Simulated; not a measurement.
# Calculated records

### Simulated STM of Ag(110) with every second atom of each close-packed row removed

The cell holds 9 atoms: 9 Ag. Its edges and angles: a = 4.090 Å, b = 5.784 Å, c = 22.784 Å, α = 90.0°, β = 90.0°, γ = 90.0°. Vacuum lies along c.

```yaml
method: plane-wave DFT, PBEsol, built-in PAW; Tersoff-Hamann images (and 1 further level or step)
program: unnamed code
settings_of_one_run: cutoff 420 eV, 14×10×1 k-mesh, Fermi-Dirac occupations, smearing width 0.05 eV, surface Ag(110) with every second atom of each close-packed row removed, biases (-0.3, -1, -2, 0.3, 1, 2) V, heights (3.5) Å
cost: 4 runs, 1.9 min in all on 4 threads of Intel Xeon Platinum 8375C at 2.90GHz (Ice Lake), shared host (the runs of this entry)
notes: The program’s warnings: xc potential rough in thin density. The in-plane cell was held at the value typed in, not relaxed. Spin-orbit coupling is left out, which matters for the bands of elements this heavy.
work_function: 4.29 eV
filled_states_sample_bias_minus_0p3_v_setpoint_the_mean_density_at_3p5_a: corrugation 0.82 Å, highest over Ag
filled_states_sample_bias_minus_1_v_setpoint_the_mean_density_at_3p5_a: corrugation 0.76 Å, highest over Ag
filled_states_sample_bias_minus_2_v_setpoint_the_mean_density_at_3p5_a: corrugation 0.77 Å, highest over Ag
empty_states_sample_bias_plus_0p3_v_setpoint_the_mean_density_at_3p5_a: corrugation 0.78 Å, highest over Ag
empty_states_sample_bias_plus_1_v_setpoint_the_mean_density_at_3p5_a: corrugation 0.68 Å, highest over Ag
empty_states_sample_bias_plus_2_v_setpoint_the_mean_density_at_3p5_a: corrugation 0.77 Å, highest over Ag
```

The bright spots lie over Ag in the filled states and over Ag in the empty states, with corrugations from 0.68 to 0.82 Å. Between 3 and 5 Å the density falls as exp(−2κz) with κ from 0.88 to 1.16 Å⁻¹, so the current drops by a factor of 5.8 to 10 per ångström.

[Logs are printed without paths, hosts, clocks, repeated set-up lines and the standing remarks that a program may print on its own settings, such as how far it seeks lower states.]

[Hosts, paths, dates, database ids (printed as entryN), source tags and the programs' standing remarks are cut or masked in the printed files.]
